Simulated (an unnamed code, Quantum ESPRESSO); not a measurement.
# Ti2NCl2 MXene, 1 layer: simulated STM images, part 2 of 4

Wanted: constant-height and constant-current maps of Ti2NCl2 MXene, 1 layer.

Quantum ESPRESSO 7.5; plane-wave DFT, PBE, GBRV ultrasoft pseudopotentials; geometry and cross-check by the unnamed code with PAW datasets.

So far. Step 2 (Geometry from the unnamed code): The relaxation lowers the energy by 27 meV an atom.

## 3. Ground state

Both faces are alike, so no dipole correction is needed.

Level of this step: plane-wave DFT, PBE, GBRV ultrasoft pseudopotentials (Quantum ESPRESSO 7.5).

The input, scf.in:

```
&control
  prefix = 'scf'
  outdir = './out'
  pseudo_dir = './pseudo'
  calculation = 'scf'
  tprnfor = .true.
/
&system
  ibrav = 0
  nat = 5
  ntyp = 3
  ecutwfc = 40
  ecutrho = 200
  occupations = 'smearing'
  smearing = 'gaussian'
  degauss = 0.01
  nspin = 2
  starting_magnetization(2) = 0.17
/
&electrons
  conv_thr = 1e-07
  mixing_beta = 0.4
  electron_maxstep = 120
  mixing_mode = 'local-TF'
/
ATOMIC_SPECIES
  Cl  35.4500  cl_pbe_v1.4.uspp.F.UPF
  Ti  47.8670  ti_pbe_v1.4.uspp.F.UPF
  N   14.0070  n_pbe_v1.2.uspp.F.UPF
CELL_PARAMETERS angstrom
  3.02874000002420 0.00000000000000 0.00000000000000
  -1.51437000001210 2.62296578147904 0.00000000000000
  0.00000000000000 0.00000000000000 21.85066623300000
ATOMIC_POSITIONS crystal
  Cl  0.333333333333 0.666666666667 0.369675323828
  Ti  0.666666666667 0.333333333333 0.449220682719
  N   -0.000000000000 -0.000000000000 0.500000000000
  Ti  0.333333333333 0.666666666667 0.550779317281
  Cl  0.666666666667 0.333333333333 0.630324676172
K_POINTS automatic
  12 12 1 0 0 0
```

Command:

```console
OMP_NUM_THREADS=1 mpirun -n 4 pw.x -nk 4 -in scf.in > scf.out
```

The program printed:

```text
Program PWSCF v.7.5 starts
[citation notice left out]

     Parallel version (MPI & OpenMP), running on       4 processor cores
     Number of MPI processes:                 4
     Threads/MPI process:                     1

     MPI processes distributed on     1 nodes
[...]
Current dimensions of program PWSCF are:
     Max number of different atomic species (ntypx) = 10
     Max number of k-points (npk) =  40000
     Max angular momentum in pseudopotentials (lmaxx) =  4
     Message from routine setup:
     using ibrav=0 with symmetry is DISCOURAGED, use correct ibrav instead

     K-points division:     npool     =       4
     Subspace diagonalization in iterative solution of the eigenvalue problem:
     a serial algorithm will be used

     G-vector sticks info
     --------------------
     sticks:   dense  smooth     PW     G-vecs:    dense   smooth      PW
     Sum         451     361    109                55823    40055    6933

     Using Slab Decomposition

     bravais-lattice index     =            0
     lattice parameter (alat)  =       5.7235  a.u.
     unit-cell volume          =    1171.4288 (a.u.)^3
     number of atoms/cell      =            5
     number of atomic types    =            3
     number of electrons       =        43.00
     number of Kohn-Sham states=           26
     kinetic-energy cutoff     =      40.0000  Ry
     charge density cutoff     =     200.0000  Ry
     scf convergence threshold =      1.0E-07
     mixing beta               =       0.4000
     number of iterations used =            8  local-TF  mixing
     Exchange-correlation= SLA  PW   PBE  PBE
                           (   1   4   3   4   0   0   0)

     celldm(1)=   5.723489  celldm(2)=   0.000000  celldm(3)=   0.000000
     celldm(4)=   0.000000  celldm(5)=   0.000000  celldm(6)=   0.000000

     crystal axes: (cart. coord. in units of alat)
               a(1) = (   1.000000   0.000000   0.000000 )
               a(2) = (  -0.500000   0.866025   0.000000 )
               a(3) = (   0.000000   0.000000   7.214441 )

     reciprocal axes: (cart. coord. in units 2 pi/alat)
               b(1) = (  1.000000  0.577350 -0.000000 )
               b(2) = (  0.000000  1.154701  0.000000 )
               b(3) = (  0.000000 -0.000000  0.138611 )

     PseudoPot. # 1 for Cl read from file:
     ./pseudo/cl_pbe_v1.4.uspp.F.UPF
     Pseudo is Ultrasoft + core correction, Zval =  7.0
     Generated by new atomic code, or converted to UPF format
     Using radial grid of  909 points,  6 beta functions with:
                l(1) =   0
                l(2) =   0
                l(3) =   1
                l(4) =   1
                l(5) =   2
                l(6) =   2
     Q(r) pseudized with  8 coefficients,  rinner =    1.300   1.300   1.300
                                                       1.300   1.300

     PseudoPot. # 2 for Ti read from file:
     ./pseudo/ti_pbe_v1.4.uspp.F.UPF
     Pseudo is Ultrasoft + core correction, Zval = 12.0
     Generated by new atomic code, or converted to UPF format
     Using radial grid of  851 points,  6 beta functions with:
                l(1) =   0
                l(2) =   0
                l(3) =   1
                l(4) =   1
                l(5) =   2
                l(6) =   2
     Q(r) pseudized with  6 coefficients,  rinner =    1.000   1.000   1.000
                                                       1.000   1.000

     PseudoPot. # 3 for N  read from file:
     ./pseudo/n_pbe_v1.2.uspp.F.UPF
     Pseudo is Ultrasoft + core correction, Zval =  5.0
     Generated by new atomic code, or converted to UPF format
     Using radial grid of  729 points,  4 beta functions with:
                l(1) =   0
                l(2) =   0
                l(3) =   1
                l(4) =   1
     Q(r) pseudized with  8 coefficients,  rinner =    0.900   0.900   0.900

     atomic species   valence    mass     pseudopotential
     Cl                7.00    35.45000     Cl( 1.00)
     Ti               12.00    47.86700     Ti( 1.00)
     N                 5.00    14.00700     N ( 1.00)

     Starting magnetic structure
     atomic species   magnetization
     Cl              0.000
     Ti              0.170
     N               0.000

     12 Sym. Ops., with inversion, found

   Cartesian axes

     site n.     atom                  positions (alat units)
         1        Cl     tau(   1) = (  -0.0000000   0.5773503   2.6670008  )
         2        Ti     tau(   2) = (   0.5000000   0.2886751   3.2408761  )
         3        N      tau(   3) = (   0.0000000   0.0000000   3.6072205  )
         4        Ti     tau(   4) = (  -0.0000000   0.5773503   3.9735649  )
         5        Cl     tau(   5) = (   0.5000000   0.2886751   4.5474402  )

     number of k points=    19  Gaussian smearing, width (Ry)=  0.0100
                       cart. coord. in units 2pi/alat
        k(    1) = (   0.0000000   0.0000000   0.0000000), wk =   0.0069444
        k(    2) = (   0.0000000   0.0962250   0.0000000), wk =   0.0416667
        k(    3) = (   0.0000000   0.1924501   0.0000000), wk =   0.0416667
        k(    4) = (   0.0000000   0.2886751   0.0000000), wk =   0.0416667
        k(    5) = (   0.0000000   0.3849002   0.0000000), wk =   0.0416667
        k(    6) = (   0.0000000   0.4811252   0.0000000), wk =   0.0416667
        k(    7) = (   0.0000000  -0.5773503   0.0000000), wk =   0.0208333
        k(    8) = (   0.0833333   0.1443376   0.0000000), wk =   0.0416667
        k(    9) = (   0.0833333   0.2405626   0.0000000), wk =   0.0833333
        k(   10) = (   0.0833333   0.3367877   0.0000000), wk =   0.0833333
[...]
k(   19) = (   0.3333333   0.5773503   0.0000000), wk =   0.0138889

     Dense  grid:    55823 G-vectors     FFT dimensions: (  25,  25, 192)

     Smooth grid:    40055 G-vectors     FFT dimensions: (  24,  24, 180)

     Check: negative core charge=   -0.000002
     Generating pointlists ...
     new r_m :   0.3358 (alat units)  1.9219 (a.u.) for type    1
     new r_m :   0.2821 (alat units)  1.6143 (a.u.) for type    2
     new r_m :   0.2821 (alat units)  1.6143 (a.u.) for type    3

     Initial potential from superposition of free atoms

     starting charge      40.9999, renormalised to      43.0000

     negative rho (up, down):  1.850E-02 1.783E-02
     Starting wfcs are   32 randomized atomic wfcs

[...]
negative rho (up, down):  2.739E-02 2.743E-02

[...]
total energy              =    -325.80152004 Ry
     estimated scf accuracy    <       0.01484571 Ry

     total magnetization       =    -0.05 Bohr mag/cell
     absolute magnetization    =     0.07 Bohr mag/cell

     iteration #  9     ecut=    40.00 Ry     beta= 0.40
[...]
negative rho (up, down):  2.903E-02 2.905E-02

[...]
total energy              =    -325.79827794 Ry
     estimated scf accuracy    <       0.01063687 Ry

     total magnetization       =     0.03 Bohr mag/cell
     absolute magnetization    =     0.03 Bohr mag/cell

     iteration # 10     ecut=    40.00 Ry     beta= 0.40
[...]
negative rho (up, down):  3.200E-02 3.197E-02

[...]
total energy              =    -325.79673740 Ry
     estimated scf accuracy    <       0.00620976 Ry

     total magnetization       =    -0.01 Bohr mag/cell
     absolute magnetization    =     0.02 Bohr mag/cell

     iteration # 11     ecut=    40.00 Ry     beta= 0.40
[...]
negative rho (up, down):  2.500E-02 2.502E-02

[...]
total energy              =    -325.79619838 Ry
     estimated scf accuracy    <       0.00396801 Ry

     total magnetization       =     0.04 Bohr mag/cell
     absolute magnetization    =     0.06 Bohr mag/cell

     iteration # 12     ecut=    40.00 Ry     beta= 0.40
[...]
negative rho (up, down):  1.885E-02 1.884E-02

[...]
total energy              =    -325.79611256 Ry
     estimated scf accuracy    <       0.00075806 Ry

     total magnetization       =    -0.00 Bohr mag/cell
     absolute magnetization    =     0.01 Bohr mag/cell

     iteration # 13     ecut=    40.00 Ry     beta= 0.40
[...]
negative rho (up, down):  1.741E-02 1.741E-02

[...]
total energy              =    -325.79625754 Ry
     estimated scf accuracy    <       0.00014823 Ry

     total magnetization       =    -0.01 Bohr mag/cell
     absolute magnetization    =     0.01 Bohr mag/cell

     iteration # 14     ecut=    40.00 Ry     beta= 0.40
[...]
negative rho (up, down):  1.641E-02 1.640E-02

[...]
total energy              =    -325.79626731 Ry
     estimated scf accuracy    <       0.00007407 Ry

     total magnetization       =     0.00 Bohr mag/cell
     absolute magnetization    =     0.00 Bohr mag/cell

     iteration # 15     ecut=    40.00 Ry     beta= 0.40
[...]
negative rho (up, down):  1.626E-02 1.626E-02

[...]
total energy              =    -325.79628242 Ry
     estimated scf accuracy    <       0.00000483 Ry

     total magnetization       =     0.00 Bohr mag/cell
     absolute magnetization    =     0.00 Bohr mag/cell

     iteration # 16     ecut=    40.00 Ry     beta= 0.40
[...]
negative rho (up, down):  1.617E-02 1.617E-02

[...]
total energy              =    -325.79628339 Ry
     estimated scf accuracy    <       0.00000333 Ry

     total magnetization       =    -0.00 Bohr mag/cell
     absolute magnetization    =     0.00 Bohr mag/cell

     iteration # 17     ecut=    40.00 Ry     beta= 0.40
[...]
negative rho (up, down):  1.618E-02 1.618E-02

[...]
total energy              =    -325.79628384 Ry
     estimated scf accuracy    <       0.00000053 Ry

     total magnetization       =     0.00 Bohr mag/cell
     absolute magnetization    =     0.00 Bohr mag/cell

     iteration # 18     ecut=    40.00 Ry     beta= 0.40
[...]
negative rho (up, down):  1.618E-02 1.618E-02

     Magnetic moment per site  (integrated on atomic sphere of radius R)
     atom   1 (R=0.336)  charge=  5.4891  magn=  0.0000
     atom   2 (R=0.282)  charge=  9.0082  magn=  0.0001
     atom   3 (R=0.282)  charge=  4.6170  magn= -0.0000
     atom   4 (R=0.282)  charge=  9.0082  magn=  0.0001
     atom   5 (R=0.336)  charge=  5.4891  magn=  0.0000

[...]
End of self-consistent calculation

 ------ SPIN UP ------------

          k = 0.0000 0.0000 0.0000 (  4967 PWs)   bands (ev):

   -55.0901 -54.9925 -31.6916 -31.1968 -31.1736 -31.1736 -31.1102 -31.1102
   -15.6091 -15.4465 -13.5749  -5.3835  -3.8152  -2.8361  -2.8361  -2.3561
    -0.4350  -0.4350   0.0843   0.0843   2.1085   2.1584   2.1584   3.8239
     3.8241   3.9628

          k = 0.0000 0.0962 0.0000 (  4992 PWs)   bands (ev):

   -55.0848 -54.9901 -31.6819 -31.2378 -31.1848 -31.1658 -31.1352 -31.1121
   -15.5189 -15.3720 -13.5451  -5.2498  -3.9348  -2.8119  -2.7542  -2.4002
    -0.8188  -0.5121  -0.4669  -0.0871   1.9553   2.2519   2.3055   3.5800
     3.8401   3.8883

          k = 0.0000 0.1925 0.0000 (  5004 PWs)   bands (ev):

   -55.0698 -54.9838 -31.6574 -31.3279 -31.2131 -31.2067 -31.1597 -31.1195
   -15.2654 -15.1599 -13.4642  -4.8833  -4.1409  -2.7615  -2.7226  -2.5232
    -1.6767  -1.6270  -0.7294  -0.4351   1.4461   2.5051   2.6594   3.4527
     3.8557   3.8995

          k = 0.0000 0.2887 0.0000 (  5006 PWs)   bands (ev):

   -55.0486 -54.9760 -31.6339 -31.4424 -31.2834 -31.2486 -31.1670 -31.1326
   -14.9009 -14.8469 -13.3504  -4.5139  -4.1346  -3.2879  -2.9938  -2.7371
    -2.6606  -2.1365  -1.0127  -0.7559   0.8654   2.8217   3.1262   3.5309
     3.8722   4.0364

          k = 0.0000 0.3849 0.0000 (  5020 PWs)   bands (ev):

   -55.0257 -54.9697 -31.6438 -31.5420 -31.3309 -31.2822 -31.1810 -31.1474
   -14.5165 -14.5005 -13.2182  -4.6816  -4.1369  -4.0439  -3.5801  -2.8694
    -2.7720  -2.2972  -1.2518  -0.9839   0.3948   3.2642   3.6244   3.6782
     4.0137   4.2773

          k = 0.0000 0.4811 0.0000 (  5004 PWs)   bands (ev):

   -55.0069 -54.9672 -31.6924 -31.5959 -31.3328 -31.3059 -31.1995 -31.1589
   -14.2436 -14.2068 -13.0872  -5.3079  -4.8434  -4.1373  -3.1634  -3.0272
    -2.8347  -2.4202  -1.4071  -1.1034   0.0942   3.6606   3.8695   4.0527
     4.4175   4.5051

[...]
the Fermi energy is     2.6316 ev

!    total energy              =    -325.79628397 Ry
     estimated scf accuracy    <       0.00000005 Ry
     smearing contrib. (-TS)   =      -0.00131184 Ry
     internal energy E=F+TS    =    -325.79497213 Ry

     The total energy is F=E-TS. E is the sum of the following terms:
     one-electron contribution =   -2858.25182969 Ry
     hartree contribution      =    1433.41038581 Ry
     xc contribution           =     -60.87848050 Ry
     ewald contribution        =    1159.92495225 Ry

     total magnetization       =     0.00 Bohr mag/cell
     absolute magnetization    =     0.00 Bohr mag/cell

     convergence has been achieved in  18 iterations

     negative rho (up, down):  1.618E-02 1.618E-02

     Forces acting on atoms (cartesian axes, Ry/au):

     atom    1 type  1   force =    -0.00000000    0.00000000    0.00011381
     atom    2 type  2   force =     0.00000000    0.00000000   -0.00048482
     atom    3 type  3   force =     0.00000000    0.00000000    0.00000000
     atom    4 type  2   force =     0.00000000   -0.00000000    0.00048482
     atom    5 type  1   force =    -0.00000000   -0.00000000   -0.00011381

     Total force =     0.000704     Total SCF correction =     0.000494
     SCF correction compared to forces is large: reduce conv_thr to get better values

[...]
=------------------------------------------------------------------------------=
   JOB DONE.
=------------------------------------------------------------------------------=
```

Hardware: 4 MPI ranks of Arm Neoverse V2, shared host.

Numbers from this step:

```
free energy             : -4432.6843 eV
energy at zero smearing : -4432.6753 eV
Fermi energy            : 2.632 eV
```

## 4. Potential by pp.x

The electrostatic potential (plot_num = 11) is written and averaged over planes.

The input, pot.in:

```
&inputpp
  prefix = 'scf'
  outdir = './out'
  filplot = 'pot.dat'
  plot_num = 11
/
```

Command:

```console
OMP_NUM_THREADS=1 mpirun -n 4 pp.x -in pot.in > pot.out
```

The program printed:

```text
[banner, memory and clock lines left out]
Program POST-PROC v.7.5 starts

          URL

     ./out/scf.save/

     IMPORTANT: XC functional enforced from input :
     Exchange-correlation= PBE
                           (   1   4   3   4   0   0   0)
     Any further DFT definition will be discarded
     Please, verify this is what you really want

     Check: negative core charge=   -0.000002

     negative rho (up, down):  1.618E-02 1.618E-02

     Calling punch_plot, plot_num =  11
     Writing data to file  pot.dat
     Message from routine chdens:
     namelist plot not found or invalid, exiting
```

Hardware: 4 MPI ranks.

This step gave:

```
work function of the upper face                                       : 4.026 eV
slope of the potential above                                          : 4.35e-5 eV/Å
upper vacuum line continued to the top atoms, over the Fermi level    : 4.025 eV
work function of the lower face                                       : 4.026 eV
slope of the potential below                                          : -3.37e-5 eV/Å
lower vacuum line continued to the bottom atoms, over the Fermi level : 4.025 eV
```

The potential energy, planar mean oscillates, so the rows of the table below give means over windows of 1.59 Å about each position, cut where the curve ends. Its maxima inside the range that stand out by 2 % of the span (Å: eV): 8.9: -4.44, 10.5: -10.1, 11.4: -10.1, 13.0: -4.44. Its minima: 8.1: -18.9, 9.8: -19.5, 10.9: -12.9, 12.1: -19.5, 13.8: -18.9.

Electrostatic potential energy of an electron; zero at the Fermi level. Potential energy, planar mean against z; means over each step:

```
z (Å)  potential energy, planar mean (eV)
 0.80                                4.03
 2.39                                4.03
 3.98                                4.03
 5.57                                3.99
 7.16                               -1.59
 8.75                               -10.9
10.34                               -14.2
11.93                               -14.0
13.52                               -10.9
15.11                                2.37
16.70                                4.02
18.29                                4.03
19.88                                4.03
21.47                                4.03
```

The vacuum is flat to 0.1 meV/Å, so its level is well defined. Inside the slab the curve depends on the local part of the pseudopotentials; only the vacuum level has a meaning of its own.

[end of part 2 of 4]

[Logs are printed without paths, hosts, clocks, repeated set-up lines and the standing remarks that a program may print on its own settings, such as how far it seeks lower states.]

[Hosts, paths, dates, database ids (printed as entryN), source tags and the programs' standing remarks are cut or masked in the printed files.]

[Maps of the electrostatic potential energy from the unnamed code leave out the sawtooth potential of an applied field or a dipole correction, so their vacuum need not be flat; planar profiles and work functions include it.]
